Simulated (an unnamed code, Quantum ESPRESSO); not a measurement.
# ZnNi in the L10 ordering: electron–phonon coupling with Quantum ESPRESSO, part 2 of 4

Each step names its level of theory.

So far. Step 2 (Relaxing tightly for phonons): The largest force is now zero by symmetry and the largest stress component 9.3e-4 GPa. Step 3 (Second program, ground state): With these potentials, mesh and smearing the cell is at -0.20 GPa. The relaxed cell has a = 2.659, c = 3.244 Å (conventional setting).

The structure was built from a prototype and need not be the compound's stable phase.

## Step 4: Phonons and couplings with ph.x: Fermi–Dirac smearing of 0.1 eV

Level of this step: DFT PBEsol, scalar-relativistic, plane waves, GBRV ultrasoft pseudopotentials (Quantum ESPRESSO).

ph.x gives each mode's frequency and linewidth; λ of a mode follows from Gaussian double-delta sums over the k mesh, here at four widths.

Contents of ph.in:

```
phonons and couplings
&inputph
   prefix = 'x'
   outdir = './tmp'
   tr2_ph = 1.0d-15
   fildyn = 'x.dyn'
   fildvscf = 'dvscf'
   ldisp = .true.
   nq1 = 2
   nq2 = 2
   nq3 = 2
   electron_phonon = 'simple'
   el_ph_ngauss = 0
   el_ph_sigma = 0.00734986
   el_ph_nsigma = 4
   alpha_mix(1) = 0.5
   amass(1) = 58.6934
   amass(2) = 65.38
/
```

Run with:

```console
$ OMP_NUM_THREADS=1 mpirun -n 4 ph.x -nk 4 -in ph.in > ph.x.log
```

What it wrote:

```text
[banner, memory and clock lines left out]
Program PHONON v.7.5

     ./tmp/x.save/

     IMPORTANT: XC functional enforced from input :
     Exchange-correlation= PBESOL
                           (   1   4  10   8   0   0   0)
     Any further DFT definition will be discarded
     Please, verify this is what you really want

     G-vector sticks info

     Check: negative core charge=   -0.000010
     Reading collected, re-writing distributed wavefunctions in ./tmp/

     Dynamical matrices for ( 2, 2, 2)  uniform grid of q-points
     (   6 q-points):
       N         xq(1)         xq(2)         xq(3)
       1   0.000000000   0.000000000   0.000000000
       2   0.000000000   0.000000000  -0.409733270
       3   0.000000000  -0.500000000   0.000000000
       4   0.000000000  -0.500000000  -0.409733270
       5  -0.500000000  -0.500000000   0.000000000
       6  -0.500000000  -0.500000000  -0.409733270

     Number and degeneracy of irreps per q-point
       N         xq(1)         xq(2)         xq(3)   N irreps
       1   0.000000000   0.000000000   0.000000000       4
        1   1   2   2
       2   0.000000000   0.000000000  -0.409733270       4
        1   2   1   2
       3   0.000000000  -0.500000000   0.000000000       6
     No degeneracy
       4   0.000000000  -0.500000000  -0.409733270       6
     No degeneracy
       5  -0.500000000  -0.500000000   0.000000000       4
        1   1   2   2
       6  -0.500000000  -0.500000000  -0.409733270       4
        1   2   1   2

     Saving dvscf to file. Distribute only q points, not irreducible representations.

     Calculation of q =    0.0000000   0.0000000   0.0000000

     phonons and couplings

     bravais-lattice index     =            6
     lattice parameter (alat)  =       5.0239  a.u.
     unit-cell volume          =     154.7340 (a.u.)^3
     number of atoms/cell      =            2
     number of atomic types    =            2
     kinetic-energy cut-off    =      52.0000  Ry
     charge density cut-off    =     416.0000  Ry
     convergence threshold     =      1.0E-15
     beta                      =       0.5000
     number of iterations used =            4
     Exchange-correlation= PBESOL
                           (   1   4  10   8   0   0   0)

     celldm(1)=    5.02388  celldm(2)=    0.00000  celldm(3)=    1.22031
     celldm(4)=    0.00000  celldm(5)=    0.00000  celldm(6)=    0.00000

     crystal axes: (cart. coord. in units of alat)
               a(1) = (  1.0000  0.0000  0.0000 )
               a(2) = (  0.0000  1.0000  0.0000 )
               a(3) = (  0.0000  0.0000  1.2203 )

     reciprocal axes: (cart. coord. in units 2 pi/alat)
               b(1) = (  1.0000  0.0000  0.0000 )
               b(2) = (  0.0000  1.0000  0.0000 )
               b(3) = (  0.0000  0.0000  0.8195 )

     Atoms inside the unit cell:

     Cartesian axes

     site n.  atom      mass           positions (alat units)
        1  Ni     58.6934   tau(    1) = (    0.00000    0.00000    0.00000  )
        2  Zn     65.3800   tau(    2) = (    0.50000    0.50000    0.61015  )

     Computing dynamical matrix for
                    q = (   0.0000000   0.0000000   0.0000000 )

     17 Sym.Ops. (with q -> -q+G )

     G cutoff =  265.9570  (  22091 G-vectors)     FFT grid: ( 36, 36, 40)
     G cutoff =  132.9785  (   7897 G-vectors)  smooth grid: ( 24, 24, 30)

     number of k points=    60  Fermi-Dirac smearing, width (Ry)=  0.0073

     PseudoPot. # 1 for Ni read from file:
     ./pseudo/Ni.upf
     Pseudo is Ultrasoft + core correction, Zval = 18.0
     Using radial grid of  865 points,  6 beta functions with:
                l(1) =   0
                l(2) =   0
                l(3) =   1
                l(4) =   1
                l(5) =   2
                l(6) =   2
     Q(r) pseudized with 10 coefficients,  rinner =    0.980   0.980   0.980
                                                       0.980   0.980

     PseudoPot. # 2 for Zn read from file:
     ./pseudo/Zn.upf
     Pseudo is Ultrasoft, Zval = 20.0
     Using radial grid of  943 points,  6 beta functions with:
                l(1) =   0
                l(2) =   0
                l(3) =   1
                l(4) =   1
                l(5) =   2
                l(6) =   2
     Q(r) pseudized with  8 coefficients,  rinner =    1.100   1.100   1.100
                                                       1.100   1.100

     Mode symmetry, D_4h(4/mmm) point group:

     Atomic displacements:
     There are    4 irreducible representations

     Representation     1      1 modes -  To be done

     Representation     2      1 modes -  To be done

     Representation     3      2 modes -  To be done

     Representation     4      2 modes -  To be done

     Alpha used in Ewald sum =   2.8000

     Representation #   1 mode #   1

     Self-consistent Calculation

     Pert. #  1: Fermi energy shift (Ry) =     0.0000E+00     0.0000E+00

      thresh= 1.000E-02 alpha_mix =  0.500 |ddv_scf|^2 =  2.396E-04

     Pert. #  1: Fermi energy shift (Ry) =     0.0000E+00     0.0000E+00

      thresh= 1.548E-03 alpha_mix =  0.500 |ddv_scf|^2 =  5.837E-06

     Pert. #  1: Fermi energy shift (Ry) =     0.0000E+00     0.0000E+00

      thresh= 2.416E-04 alpha_mix =  0.500 |ddv_scf|^2 =  5.541E-07

     Pert. #  1: Fermi energy shift (Ry) =     0.0000E+00     0.0000E+00

      thresh= 7.444E-05 alpha_mix =  0.500 |ddv_scf|^2 =  1.525E-09

     Pert. #  1: Fermi energy shift (Ry) =     0.0000E+00     0.0000E+00

      thresh= 3.905E-06 alpha_mix =  0.500 |ddv_scf|^2 =  2.494E-11

     Pert. #  1: Fermi energy shift (Ry) =     0.0000E+00     0.0000E+00

      thresh= 4.994E-07 alpha_mix =  0.500 |ddv_scf|^2 =  7.962E-13

     Pert. #  1: Fermi energy shift (Ry) =     0.0000E+00     0.0000E+00

      thresh= 8.923E-08 alpha_mix =  0.500 |ddv_scf|^2 =  1.652E-14

     Pert. #  1: Fermi energy shift (Ry) =     0.0000E+00     0.0000E+00

      thresh= 1.285E-08 alpha_mix =  0.500 |ddv_scf|^2 =  8.659E-18

     End of self-consistent calculation

     Convergence has been achieved

     Representation #   2 mode #   2

     Self-consistent Calculation

     Pert. #  1: Fermi energy shift (Ry) =     0.0000E+00     0.0000E+00

      thresh= 1.000E-02 alpha_mix =  0.500 |ddv_scf|^2 =  3.051E-04

     Pert. #  1: Fermi energy shift (Ry) =     0.0000E+00     0.0000E+00

      thresh= 1.747E-03 alpha_mix =  0.500 |ddv_scf|^2 =  1.193E-05

     Pert. #  1: Fermi energy shift (Ry) =     0.0000E+00     0.0000E+00

      thresh= 3.454E-04 alpha_mix =  0.500 |ddv_scf|^2 =  1.438E-06

     Pert. #  1: Fermi energy shift (Ry) =     0.0000E+00     0.0000E+00

[...]
0.980   0.980

     PseudoPot. # 2 for Zn read from file:
     ./pseudo/Zn.upf
     Pseudo is Ultrasoft, Zval = 20.0
     Using radial grid of  943 points,  6 beta functions with:
[...]
Q(r) pseudized with  8 coefficients,  rinner =    1.100   1.100   1.100
                                                       1.100   1.100

     atomic species   valence    mass     pseudopotential
     Ni               18.00    58.69340     Ni( 1.00)
     Zn               20.00    65.38000     Zn( 1.00)

     16 Sym. Ops., with inversion, found

   Cartesian axes

     site n.     atom                  positions (alat units)
         1        Ni     tau(   1) = (   0.0000000   0.0000000   0.0000000  )
         2        Zn     tau(   2) = (   0.5000000   0.5000000   0.6101530  )

     number of k points=   120  Fermi-Dirac smearing, width (Ry)=  0.0073

     Number of k-points >= 100: set verbosity='high' to print them.

     Dense  grid:    22091 G-vectors     FFT dimensions: (  36,  36,  40)

     Smooth grid:     7897 G-vectors     FFT dimensions: (  24,  24,  30)

     Check: negative core charge=   -0.000010

     The potential is recalculated from file :
     ./tmp/_ph0/x.q_6/x.save/charge-density

     Starting wfcs are   26 atomic +    3 random wfcs

     Band Structure Calculation
     Davidson diagonalization with overlap

     ethr =  2.63E-11,  avg # of iterations = 15.4

     End of band structure calculation

     Number of k-points >= 100: set verbosity='high' to print the bands.

     the Fermi energy is    17.3310 ev

     Writing config to output data dir ./tmp/_ph0/x.q_6/x.save/ :
     XML data file

     phonons and couplings

     bravais-lattice index     =            6
     lattice parameter (alat)  =       5.0239  a.u.
     unit-cell volume          =     154.7340 (a.u.)^3
     number of atoms/cell      =            2
     number of atomic types    =            2
     kinetic-energy cut-off    =      52.0000  Ry
     charge density cut-off    =     416.0000  Ry
     convergence threshold     =      1.0E-15
     beta                      =       0.5000
     number of iterations used =            4
     Exchange-correlation= PBESOL
                           (   1   4  10   8   0   0   0)

     celldm(1)=    5.02388  celldm(2)=    0.00000  celldm(3)=    1.22031
     celldm(4)=    0.00000  celldm(5)=    0.00000  celldm(6)=    0.00000

     crystal axes: (cart. coord. in units of alat)
               a(1) = (  1.0000  0.0000  0.0000 )
               a(2) = (  0.0000  1.0000  0.0000 )
               a(3) = (  0.0000  0.0000  1.2203 )

     reciprocal axes: (cart. coord. in units 2 pi/alat)
               b(1) = (  1.0000  0.0000  0.0000 )
               b(2) = (  0.0000  1.0000  0.0000 )
               b(3) = (  0.0000  0.0000  0.8195 )

     Atoms inside the unit cell:

     Cartesian axes

     site n.  atom      mass           positions (alat units)
        1  Ni     58.6934   tau(    1) = (    0.00000    0.00000    0.00000  )
        2  Zn     65.3800   tau(    2) = (    0.50000    0.50000    0.61015  )

     Computing dynamical matrix for
                    q = (  -0.5000000  -0.5000000  -0.4097333 )

     17 Sym.Ops. (with q -> -q+G )

     G cutoff =  265.9570  (  22091 G-vectors)     FFT grid: ( 36, 36, 40)
     G cutoff =  132.9785  (   7897 G-vectors)  smooth grid: ( 24, 24, 30)

     number of k points=   120  Fermi-Dirac smearing, width (Ry)=  0.0073

     PseudoPot. # 1 for Ni read from file:
     ./pseudo/Ni.upf
     Pseudo is Ultrasoft + core correction, Zval = 18.0
     Using radial grid of  865 points,  6 beta functions with:
[...]
l(5) =   2
                l(6) =   2
     Q(r) pseudized with 10 coefficients,  rinner =    0.980   0.980   0.980
                                                       0.980   0.980

     PseudoPot. # 2 for Zn read from file:
     ./pseudo/Zn.upf
     Pseudo is Ultrasoft, Zval = 20.0
     Using radial grid of  943 points,  6 beta functions with:
                l(1) =   0
                l(2) =   0
                l(3) =   1
                l(4) =   1
                l(5) =   2
                l(6) =   2
     Q(r) pseudized with  8 coefficients,  rinner =    1.100   1.100   1.100
                                                       1.100   1.100

     Mode symmetry, D_4h(4/mmm) point group:

     Atomic displacements:
     There are    4 irreducible representations

     Representation     1      1 modes -  To be done

     Representation     2      2 modes -  To be done

     Representation     3      1 modes -  To be done

     Representation     4      2 modes -  To be done

     Alpha used in Ewald sum =   2.8000

     Representation #   1 mode #   1

     Self-consistent Calculation

[...]
End of self-consistent calculation

     Convergence has been achieved

     Representation #   2 modes #   2   3

     Self-consistent Calculation

[...]
End of self-consistent calculation

     Convergence has been achieved

     Representation #   3 mode #   4

     Self-consistent Calculation

[...]
thresh= 4.074E-09 alpha_mix =  0.500 |ddv_scf|^2 =  4.803E-17

     End of self-consistent calculation

     Convergence has been achieved

     Representation #   4 modes #   5   6

     Self-consistent Calculation

      thresh= 1.000E-02 alpha_mix =  0.500 |ddv_scf|^2 =  7.926E-05

      thresh= 8.903E-04 alpha_mix =  0.500 |ddv_scf|^2 =  1.013E-06

      thresh= 1.006E-04 alpha_mix =  0.500 |ddv_scf|^2 =  1.171E-07

      thresh= 3.422E-05 alpha_mix =  0.500 |ddv_scf|^2 =  4.658E-10

      thresh= 2.158E-06 alpha_mix =  0.500 |ddv_scf|^2 =  2.363E-12

      thresh= 1.537E-07 alpha_mix =  0.500 |ddv_scf|^2 =  2.795E-13

      thresh= 5.287E-08 alpha_mix =  0.500 |ddv_scf|^2 =  9.401E-16

     End of self-consistent calculation

     Convergence has been achieved

     Number of q in the star =    1
     List of q in the star:
          1  -0.500000000  -0.500000000  -0.409733270

     Diagonalizing the dynamical matrix

     q = (   -0.500000000  -0.500000000  -0.409733270 )

 **************************************************************************
     freq (    1) =       5.687747 [THz] =     189.722814 [cm-1]
     freq (    2) =       5.770808 [THz] =     192.493422 [cm-1]
     freq (    3) =       6.283643 [THz] =     209.599781 [cm-1]
     freq (    4) =       6.283643 [THz] =     209.599781 [cm-1]
     freq (    5) =       6.507721 [THz] =     217.074204 [cm-1]
     freq (    6) =       6.507721 [THz] =     217.074204 [cm-1]
 **************************************************************************

     Mode symmetry, D_4h(4/mmm) point group:

     freq (   1-   1) =        189.7  [cm-1]   --> B_2g X_3  M_3
     freq (   2-   2) =        192.5  [cm-1]   --> A_2u X_4' M_4'
     freq (   3-   4) =        209.6  [cm-1]   --> E_u  X_5' M_5'
     freq (   5-   6) =        217.1  [cm-1]   --> E_g  X_5  M_5

     Gaussian Broadening:   0.007 Ry, ngauss=   0
     DOS =  3.456380 states/spin/Ry/Unit Cell at Ef= 17.314159 eV
     double delta at Ef =  0.000011
[...]
Gaussian Broadening:   0.015 Ry, ngauss=   0
     DOS =  2.844248 states/spin/Ry/Unit Cell at Ef= 17.325804 eV
     double delta at Ef =  2.102332
[...]
Gaussian Broadening:   0.022 Ry, ngauss=   0
     DOS =  3.517087 states/spin/Ry/Unit Cell at Ef= 17.335067 eV
     double delta at Ef = 14.474637
[...]
lambda(    5)=  0.0094   gamma=    1.33 GHz
     lambda(    6)=  0.0094   gamma=    1.33 GHz

     Gaussian Broadening:   0.029 Ry, ngauss=   0
     DOS =  4.359026 states/spin/Ry/Unit Cell at Ef= 17.343826 eV
     double delta at Ef = 29.722229
     lambda(    1)=  0.0037   gamma=    0.50 GHz
     lambda(    2)=  0.0381   gamma=    5.28 GHz
     lambda(    3)=  0.0164   gamma=    2.70 GHz
     lambda(    4)=  0.0164   gamma=    2.70 GHz
     lambda(    5)=  0.0127   gamma=    2.24 GHz
     lambda(    6)=  0.0127   gamma=    2.24 GHz
```

This step gave:

```yaml
highest_frequency_solved_or_plainly_interpolated: 280.6 cm⁻¹
omega_log_against_width: 22.84, 21.77, 20.31, 18.13 meV, at widths 0.1 to 0.4 eV
```

As ph.x prints them, no sum rule imposed; at the zone centre the sum is no linewidth. Double-delta sums:

```
  q1    q2    q3  star  mode  omega (meV)  lambda_q, sigma 0.1 eV  lambda_q, sigma 0.2 eV  lambda_q, sigma 0.3 eV  lambda_q, sigma 0.4 eV  half width at sigma 0.2 (meV)
   0     0     0     1     1       -1.519                       0                       0                       0                       0                              0
   0     0     0     1     2       -1.519                       0                       0                       0                       0                              0
   0     0     0     1     3       -1.377                       0                       0                       0                       0                        4.14e-5
   0     0     0     1     4        27.58                       0                       0                 1.00e-4                 3.00e-4                              0
   0     0     0     1     5        27.58                       0                       0                 1.00e-4                 3.00e-4                              0
   0     0     0     1     6        33.45                 1.00e-4                  0.0052                  0.0059                  0.0052                       0.003846
   0     0  -0.5     1     1        19.56                       0                       0                 2.00e-4                 5.00e-4                              0
   0     0  -0.5     1     2        19.56                       0                       0                 2.00e-4                 5.00e-4                              0
   0     0  -0.5     1     3        20.45                       0                 3.00e-4                  0.0047                  0.0104                        8.27e-5
   0     0  -0.5     1     4        20.45                       0                 3.00e-4                  0.0047                  0.0104                        8.27e-5
   0     0  -0.5     1     5        24.07                       0                 1.00e-4                  0.0013                  0.0027                        4.14e-5
   0     0  -0.5     1     6        26.48                 3.00e-4                  0.0192                   0.027                  0.0267                        0.00885
   0  -0.5     0     2     1        19.17                       0                 1.00e-4                 8.00e-4                  0.0018                        4.14e-5
   0  -0.5     0     2     2        20.66                       0                 1.00e-4                   0.003                  0.0111                        4.14e-5
   0  -0.5     0     2     3        23.22                       0                 2.00e-4                 7.00e-4                  0.0016                        4.14e-5
   0  -0.5     0     2     4        24.94                  0.0041                  0.0165                  0.0143                  0.0132                       0.006741
   0  -0.5     0     2     5        26.83                  0.0689                  0.0609                  0.0442                  0.0368                        0.02878
   0  -0.5     0     2     6        29.01                  0.0472                  0.0525                  0.0469                  0.0402                        0.02903
   0  -0.5  -0.5     2     1        8.765                       0                 7.00e-4                  0.0327                  0.0976                        4.14e-5
   0  -0.5  -0.5     2     2        12.28                  0.0089                   0.039                  0.0321                  0.0299                       0.003846
   0  -0.5  -0.5     2     3        18.87                       0                 3.00e-4                  0.0028                  0.0054                        4.14e-5
   0  -0.5  -0.5     2     4        21.19                       0                  0.0276                  0.0654                  0.0664                       0.008147
   0  -0.5  -0.5     2     5        34.08                       0                 1.00e-4                  0.0012                  0.0028                        8.27e-5
   0  -0.5  -0.5     2     6        34.79                 7.00e-4                  0.0035                  0.0039                  0.0046                       0.002812
-0.5  -0.5     0     1     1        17.59                  0.0895                  0.0747                  0.0548                  0.0494                        0.01518
-0.5  -0.5     0     1     2        17.59                  0.0895                  0.0747                  0.0548                  0.0494                        0.01518
-0.5  -0.5     0     1     3        22.13                 2.00e-4                  0.0139                  0.0195                  0.0189                       0.004467
-0.5  -0.5     0     1     4        27.61                       0                   0.002                  0.0033                  0.0046                        9.93e-4
-0.5  -0.5     0     1     5        33.81                   0.015                  0.0115                  0.0058                  0.0047                       0.008644
-0.5  -0.5     0     1     6        33.81                   0.015                  0.0115                  0.0058                  0.0047                       0.008644
-0.5  -0.5  -0.5     1     1        23.52                       0                 6.00e-4                  0.0031                  0.0037                        2.07e-4
-0.5  -0.5  -0.5     1     2        23.87                       0                  0.0047                  0.0229                  0.0381                       0.001778
-0.5  -0.5  -0.5     1     3        25.99                       0                 5.00e-4                  0.0057                  0.0164                        2.07e-4
-0.5  -0.5  -0.5     1     4        25.99                       0                 5.00e-4                  0.0057                  0.0164                        2.07e-4
-0.5  -0.5  -0.5     1     5        26.91                       0                  0.0016                  0.0094                  0.0127                        7.86e-4
-0.5  -0.5  -0.5     1     6        26.91                       0                  0.0016                  0.0094                  0.0127                        7.86e-4
```

Mean over the q mesh without its centre; few wavevectors enter, so none of the widths can be taken as converged. Coupling constant λ, lambda against Gaussian width:

```
Gaussian width (eV)  coupling constant λ, lambda
              0.100                       0.0670
              0.200                       0.0887
              0.300                        0.105
              0.400                        0.129
```

λ runs from 0.0670 at 0.1 eV to 0.129 at 0.4 eV.

(Continued in part 3 of 4.)

[Logs are printed without paths, hosts, clocks, repeated set-up lines and the standing remarks that a program may print on its own settings, such as how far it seeks lower states.]

[Hosts, paths, dates, database ids (printed as entryN), source tags and the programs' standing remarks are cut or masked in the printed files.]
